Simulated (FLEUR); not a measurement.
## Magnetic state of FeNi3 (Awaruite) from several starts

Does FeNi3 (Awaruite) prefer parallel or opposed moments?

Calculated with FLEUR MaX-R8.1; PBE; all-electron FLAPW, Dirac cores, scalar-relativistic bands.

## Step 1: Starting point

Symmetry: Pm-3m, No. 221, cubic system. Conventional cell: a = 3.545 Å, b = 3.545 Å, c = 3.545 Å, α = 90.00°, β = 90.00°, γ = 90.00°. Fe has 12 Ni at 2.51 Å nearest. Nearest to Ni lie 4 Fe at 2.51 Å and 8 Ni at 2.51 Å. Farther neighbours are not listed.

## Step 2: Start 1: ferro ++++

The parallel start is the test of whether parallel moments hold.

inpgen writes inp.xml from crystal.txt; cutoffs, mixing, functional, smearing and local orbitals are then set in the file. The k list default-1 (kpts.xml, not shown) is a Γ-centred 8×8×8 mesh; where the ranks do not divide the number of points, some are split in two of half the weight.

inp.xml reads:

```
<?xml version="1.0" encoding="UTF-8" standalone="no"?>
<fleurInput fleurInputVersion="0.39">
   <comment>
      FeNi3
   </comment>
   <calculationSetup>
      <cutoffs Kmax="3.6" Gmax="10.8" GmaxXC="10.8" numbands="0"/>
      <scfLoop itmax="90" minDistance="0.00002" maxIterBroyd="15" imix="Anderson" alpha="0.05" precondParam="0.0" spinf="2.0" sdNocoIR="T"/>
      <coreElectrons ctail="T" frcor="F" kcrel="1" coretail_lmax="0"/>
      <xcFunctional name="pbe" relativisticCorrections="F"/>
      <magnetism jspins="2"/>
      <soc l_soc="F" theta="0.0" phi="0.0" spav="F"/>
      <expertModes spex="0" secvar="F"/>
      <geometryOptimization l_f="F" forcealpha="1.0" forcemix="BFGS" epsdisp="0.00001" epsforce="0.00001"/>
      <ldaU l_linMix="F" mixParam="0.05" spinf="1.0"/>
   </calculationSetup>
   <cell>
      <bzIntegration valenceElectrons="70.0" mode="hist" fermiSmearingEnergy="0.00183747">
         <kPointListSelection listName="default-1"/>
         <xi:include xmlns:xi="http://www.w3.org/2001/XInclude" href="kpts.xml"> </xi:include>
      </bzIntegration>
      <xi:include xmlns:xi="http://www.w3.org/2001/XInclude" href="sym.xml"> </xi:include>
      <bulkLattice scale="1.0">
         <bravaisMatrix>
            <row-1>    6.6990791117069994     0.0000000000000000     0.0000000000000000</row-1>
            <row-2>    0.0000000000000000     6.6990791117069994     0.0000000000000000</row-2>
            <row-3>    0.0000000000000000     0.0000000000000000     6.6990791117069994</row-3>
         </bravaisMatrix>
      </bulkLattice>
   </cell>
   <atomSpecies>
      <species name="Iron (Fe) 2.800" element="Fe" atomicNumber="26">
         <mtSphere radius="2.31" gridPoints="763" logIncrement="0.016"/>
         <atomicCutoffs lmax="8" lnonsphr="6"/>
         <electronConfig flipSpins="F">
            <coreConfig>(1s1/2) (2s1/2) (2p1/2) (2p3/2)</coreConfig>
            <valenceConfig>(3s1/2) (3p1/2) (3p3/2) (4s1/2) (3d3/2) (3d5/2)</valenceConfig>
            <stateOccupation state="(3d3/2)" spinUp="1.4" spinDown="1.0"/>
            <stateOccupation state="(3d5/2)" spinUp="3.0" spinDown="0.6"/>
         </electronConfig>
         <energyParameters s="4" p="4" d="3" f="4"/>
         <lo type="SCLO" l="0" n="3" eDeriv="0"/>
         <lo type="SCLO" l="1" n="3" eDeriv="0"/>
      </species>
      <species name="Nickel (Ni1.001" element="Ni" atomicNumber="28">
         <mtSphere radius="2.31" gridPoints="763" logIncrement="0.016"/>
         <atomicCutoffs lmax="8" lnonsphr="6"/>
         <electronConfig flipSpins="F">
            <coreConfig>(1s1/2) (2s1/2) (2p1/2) (2p3/2)</coreConfig>
            <valenceConfig>(3s1/2) (3p1/2) (3p3/2) (4s1/2) (3d3/2) (3d5/2)</valenceConfig>
            <stateOccupation state="(3d3/2)" spinUp="1.6" spinDown="1.6"/>
            <stateOccupation state="(3d5/2)" spinUp="2.9005" spinDown="1.8995"/>
         </electronConfig>
         <energyParameters s="4" p="4" d="3" f="4"/>
         <lo type="SCLO" l="0" n="3" eDeriv="0"/>
         <lo type="SCLO" l="1" n="3" eDeriv="0"/>
      </species>
   </atomSpecies>
   <atomGroups>
      <atomGroup species="Iron (Fe) 2.800">
         <relPos label="                   1">.0000000000 .0000000000 .0000000000</relPos>
         <force calculate="T" relaxXYZ="TTT"/>
      </atomGroup>
      <atomGroup species="Nickel (Ni1.001">
         <relPos label="                   2">.0000000000 1.000/2.000 1.000/2.000</relPos>
         <relPos label="                   3">1.000/2.000 .0000000000 1.000/2.000</relPos>
         <relPos label="                   4">1.000/2.000 1.000/2.000 .0000000000</relPos>
         <force calculate="T" relaxXYZ="TTT"/>
      </atomGroup>
   </atomGroups>
   <output dos="F" band="F" slice="F">
      <bandDOS minEnergy="-.5*Htr" maxEnergy="0.5*Htr" sigma="0.015" storeEVData="T"/>
      <plotting iplot="0" polar="F">
         <plot TwoD="T" vec1="  1.0  0.0  0.0" vec2="  0.0  1.0  0.0" vec3="  0.0  0.0  1.0" zero="  0.0  0.0  0.0" file="plot"/>
      </plotting>
      <moessbauerParams electricFieldGradient="F" isomerShift="T" coreHyperfine="T" valenceHyperfine="T"/>
   </output>
</fleurInput>
```

crystal.txt reads:

```
FeNi3
&input film=F cartesian=F /
3.54500000000  0.00000000000  0.00000000000
0.00000000000  3.54500000000  0.00000000000
0.00000000000  0.00000000000  3.54500000000
1.8897261246
1.0 1.0 1.0

4
26 0.00000000000  0.00000000000  0.00000000000 : 2.800
28 0.00000000000  0.50000000000  0.50000000000 : 1.001
28 0.50000000000  0.00000000000  0.50000000000 : 1.001
28 0.50000000000  0.50000000000  0.00000000000 : 1.001

&kpt div1=8 div2=8 div3=8 gamma=T /
```

Launch:

```console
OMP_NUM_THREADS=1 inpgen -f crystal.txt > inpgen.log  # inp.xml is then edited as shown
OMP_NUM_THREADS=1 mpirun -n 4 fleur_MPI > fleur.log
```

The log of the run:

```text
Welcome to FLEUR        (www.flapw.de)
      MaX-Release 8.1          (www.max-centre.eu)

 ========== k-point set info ==========
 Selected k-point list: default-1
 k-point list type: mesh
 0 x 0 x 0
 Number of k points: 36

 ------------Calculation Setup---------------------------
 Number of MPI-tasks      :            4
 Number of PE/node        :            4
 Number of OMP-threads    :            1
 k-points in parallel     :            4
 pe's per k-point         :            1
 No of k-point loops      :            9
 Eigenvalue solver        :       lapack
 Number of basis functions:          275
 Approximate size of matrices (H+S) per k-point:         0.001 GB
 --------------------------------------------------------
 [... lines of the core solver left out ...]
 Iteration:     1   Distance:      22.37751253 me/bohr^3
 Iteration:     2   Distance:      10.30259695 me/bohr^3
 Iteration:     3   Distance:       7.39334280 me/bohr^3
 Iteration:     4   Distance:       8.91311471 me/bohr^3
 Iteration:     5   Distance:       5.16323114 me/bohr^3
 Iteration:     6   Distance:       1.08158415 me/bohr^3
 Iteration:     7   Distance:       1.92624857 me/bohr^3
 Iteration:     8   Distance:       1.03154754 me/bohr^3
 Iteration:     9   Distance:       0.96288740 me/bohr^3
 Iteration:    10   Distance:       0.07754499 me/bohr^3
 Iteration:    11   Distance:       0.21574596 me/bohr^3
 Iteration:    12   Distance:       0.03757336 me/bohr^3
 Iteration:    13   Distance:       0.03648657 me/bohr^3
 Iteration:    14   Distance:       0.01746872 me/bohr^3
 Iteration:    15   Distance:       0.00552325 me/bohr^3
 Iteration:    16   Distance:       0.00418037 me/bohr^3
 Iteration:    17   Distance:       0.00392556 me/bohr^3
 Iteration:    18   Distance:       0.00263753 me/bohr^3
 Iteration:    19   Distance:       0.00055351 me/bohr^3
 Iteration:    20   Distance:       0.00024723 me/bohr^3
 Iteration:    21   Distance:       0.00015922 me/bohr^3
 Iteration:    22   Distance:       0.00007906 me/bohr^3
 Iteration:    23   Distance:       0.00002910 me/bohr^3
 Iteration:    24   Distance:       0.00000430 me/bohr^3

 ********************************************************************
 Run finished successfully
 Stop message:
   all done
 ********************************************************************

--- out.xml (last complete iteration) ---
<iteration numberForCurrentRun="   24" overallNumber="   24">
         <energyParameters units="Htr">
            <atomicEP atomType="1" spin="1" branch="4s" branchLowest="-2.94" branchHighest="1.79" value="0.1697168355"/>
            <atomicEP atomType="1" spin="1" branch="4p" branchLowest="-1.68" branchHighest="2.36" value="0.3032295968"/>
            <atomicEP atomType="1" spin="1" branch="3d" branchLowest="-9.99" branchHighest="0.34" value="0.2195032250"/>
            <atomicEP atomType="1" spin="1" branch="4f" branchLowest="-9.99" branchHighest="3.43" value="0.6170181499"/>
            <loAtomicEP atomType="1" spin="1" branch="3s" branchLowest="-29.57" branchHighest="-2.94" value="-2.9427327572"/>
            <loAtomicEP atomType="1" spin="1" branch="3p" branchLowest="-25.11" branchHighest="-1.68" value="-1.6947030571"/>
            <atomicEP atomType="2" spin="1" branch="4s" branchLowest="-3.48" branchHighest="1.62" value="0.1931820004"/>
            <atomicEP atomType="2" spin="1" branch="4p" branchLowest="-2.01" branchHighest="2.22" value="0.3361298788"/>
            <atomicEP atomType="2" spin="1" branch="3d" branchLowest="-9.99" branchHighest="0.35" value="0.2523724968"/>
            <atomicEP atomType="2" spin="1" branch="4f" branchLowest="-9.99" branchHighest="3.59" value="0.6578816019"/>
            <loAtomicEP atomType="2" spin="1" branch="3s" branchLowest="-35.46" branchHighest="-3.48" value="-3.4784865637"/>
            <loAtomicEP atomType="2" spin="1" branch="3p" branchLowest="-30.42" branchHighest="-2.01" value="-2.0230783802"/>
            <atomicEP atomType="1" spin="2" branch="4s" branchLowest="-2.81" branchHighest="1.88" value="0.1787823452"/>
            <atomicEP atomType="1" spin="2" branch="4p" branchLowest="-1.55" branchHighest="2.45" value="0.3053603991"/>
            <atomicEP atomType="1" spin="2" branch="3d" branchLowest="-9.99" branchHighest="0.46" value="0.3099194249"/>
            <atomicEP atomType="1" spin="2" branch="4f" branchLowest="-9.99" branchHighest="3.52" value="0.6138873858"/>
            <loAtomicEP atomType="1" spin="2" branch="3s" branchLowest="-29.52" branchHighest="-2.81" value="-2.8185799984"/>
            <loAtomicEP atomType="1" spin="2" branch="3p" branchLowest="-25.07" branchHighest="-1.55" value="-1.5734955186"/>
            <atomicEP atomType="2" spin="2" branch="4s" branchLowest="-3.44" branchHighest="1.64" value="0.1795363518"/>
            <atomicEP atomType="2" spin="2" branch="4p" branchLowest="-1.98" branchHighest="2.23" value="0.3191520885"/>
            <atomicEP atomType="2" spin="2" branch="3d" branchLowest="-9.99" branchHighest="0.38" value="0.2745456956"/>
            <atomicEP atomType="2" spin="2" branch="4f" branchLowest="-9.99" branchHighest="3.60" value="0.6386868957"/>
            <loAtomicEP atomType="2" spin="2" branch="3s" branchLowest="-35.44" branchHighest="-3.44" value="-3.4453715726"/>
            <loAtomicEP atomType="2" spin="2" branch="3p" branchLowest="-30.40" branchHighest="-1.98" value="-1.9909245782"/>
         </energyParameters>
         <bandgap value="0.0148378036" units="eV"/>
         <sumValenceSingleParticleEnergies value="-63.2718681777" units="Htr"/>
         <FermiEnergy value="0.3358090501" units="Htr"/>
         <valenceDensity>
            <mtCharges spin="1">
               <mtCharge atomType="1" total="8.8947129" s="1.2083620" p="3.1923363" d="4.4740551" f="0.0151070"/>
               <mtCharge atomType="2" total="8.9421230" s="1.2251957" p="3.2017897" d="4.4955335" f="0.0145977"/>
            </mtCharges>
            <mtCharges spin="2">
               <mtCharge atomType="1" total="5.9427446" s="1.1926835" p="3.1900622" d="1.5386813" f="0.0164103"/>
               <mtCharge atomType="2" total="8.2652552" s="1.2378323" p="3.2396478" d="3.7702203" f="0.0133646"/>
            </mtCharges>
            <spinDependentCharge spin="1" total="37.4246799" interstitial="1.7035979" mtSpheres="35.7210820"/>
            <spinDependentCharge spin="2" total="32.5753201" interstitial="1.8368100" mtSpheres="30.7385102"/>
            <totalCharge value="70.0000000000"/>
         </valenceDensity>
         <allElectronCharges>
            <spinDependentCharge spin="1" total="57.4246911" interstitial="1.7035979" mtSpheres="55.7210932"/>
            <spinDependentCharge spin="2" total="52.5753089" interstitial="1.8368100" mtSpheres="50.7384990"/>
            <totalCharge value="110.0000000005"/>
         </allElectronCharges>
         <magneticMomentsInMTSpheres units="muBohr">
            <globalMagMoment atomType="1" vec="0.00000   0.00000   2.95198"/>
            <localMagMoment atomType="1" vec="0.00000   0.00000   2.95198"/>
            <globalMagMoment atomType="2" vec="0.00000   0.00000   0.67687"/>
            <localMagMoment atomType="2" vec="0.00000   0.00000   0.67687"/>
         </magneticMomentsInMTSpheres>
         <moessbauerParams unitsHFF="kG" unitsIS="e/bohr^3" unitsEFG="Htr/bohr^2">
            <coreHyperfineField atomType="1" hffTotal="-712.46999" isTotal="14961.89542">
               <shell n="1" l="0" hff="-7.17728" isomerShift="13671.94389"/>
               <shell n="2" l="0" hff="-707.27637" isomerShift="1282.93138"/>
               <shell n="2" l="1" hff="1.98365" isomerShift="7.02015"/>
            </coreHyperfineField>
            <coreHyperfineField atomType="2" hffTotal="-229.70171" isTotal="19434.09052">
               <shell n="1" l="0" hff="-2.36640" isomerShift="17717.20883"/>
               <shell n="2" l="0" hff="-228.12591" isomerShift="1705.81921"/>
               <shell n="2" l="1" hff="0.79061" isomerShift="11.06248"/>
            </coreHyperfineField>
            <isomerShift atomType="1" nucleusRadius="0.0000903" averageDensity="15154.13227"/>
            <isomerShift atomType="2" nucleusRadius="0.0000918" averageDensity="19691.99070"/>
         </moessbauerParams>
         <totalEnergy value="    -5835.3108945992" units="Htr">
            <sumOfEigenvalues value="    -3352.9575234084">
               <coreElectrons value="-3289.6856552307"/>
               <valenceElectrons value="-63.2718681777"/>
            </sumOfEigenvalues>
            <densityCoulombPotentialIntegral value="-8957.9931094690"/>
            <densityEffectivePotentialIntegral value="-9278.4951418443"/>
            <chargeDenXCDenIntegral value="-246.7582251636"/>
            <FockExchangeEnergyValence value="0.0000000000"/>
            <FockExchangeEnergyCore value="0.0000000000"/>
            <atomTypeDependentContributions atomType="1">
               <electronNucleiInteractionDifferentMTs value="1519.5928541162"/>
               <MadelungTerm value="-10.4131413712"/>
            </atomTypeDependentContributions>
            <atomTypeDependentContributions atomType="2">
               <electronNucleiInteractionDifferentMTs value="5476.8899474971"/>
               <MadelungTerm value="-28.1977901525"/>
            </atomTypeDependentContributions>
            <tkbTimesEntropy value="0.0010121448"/>
            <freeEnergy value="-5835.3119067440"/>
            <extrapolationTo0K value="-5835.3114006716"/>
         </totalEnergy>
         <densityConvergence units="me/bohr^3">
            <chargeDensity spin="1" distance="0.0000008687"/>
            <chargeDensity spin="2" distance="0.0000041698"/>
            <overallChargeDensity distance="0.0000042137"/>
            <spinDensity distance="0.0000043046"/>
         </densityConvergence>
      </iteration>
```

Elapsed: 38 s, on 4 MPI ranks of Arm Neoverse N1, shared host; peak memory 0.22 GiB.

Spin moment in the muffin-tin sphere by atom:

```csv
atom,spin moment in the muffin-tin sphere (μB)
Fe1,2.95
Ni2,0.68
Ni3,0.68
Ni4,0.68
```

Read from the output:

- free energy: -158786.9262 eV
- program's band gap on this mesh (in a metal only a level spacing): 0.01484 eV
- magnetization: 4.849 μB
- final state: ferromagnetic

After 24 cycles the largest moment stands at 2.95 μB.

(Part 1 of 3 ends here.)

[Logs and program files are shortened in this print: banners, set-up blocks, solver, clock and traceback lines can be left out without a mark of their own.]

[Logs are printed without paths, hosts, clocks, repeated set-up lines and the standing remarks that a program may print on its own settings, such as how far it seeks lower states.]

[Hosts, paths, dates, database ids (printed as entryN), source tags and the programs' standing remarks are cut or masked in the printed files.]

[Where a cell is said to come from a database of computed structures, the database is the Materials Project.]
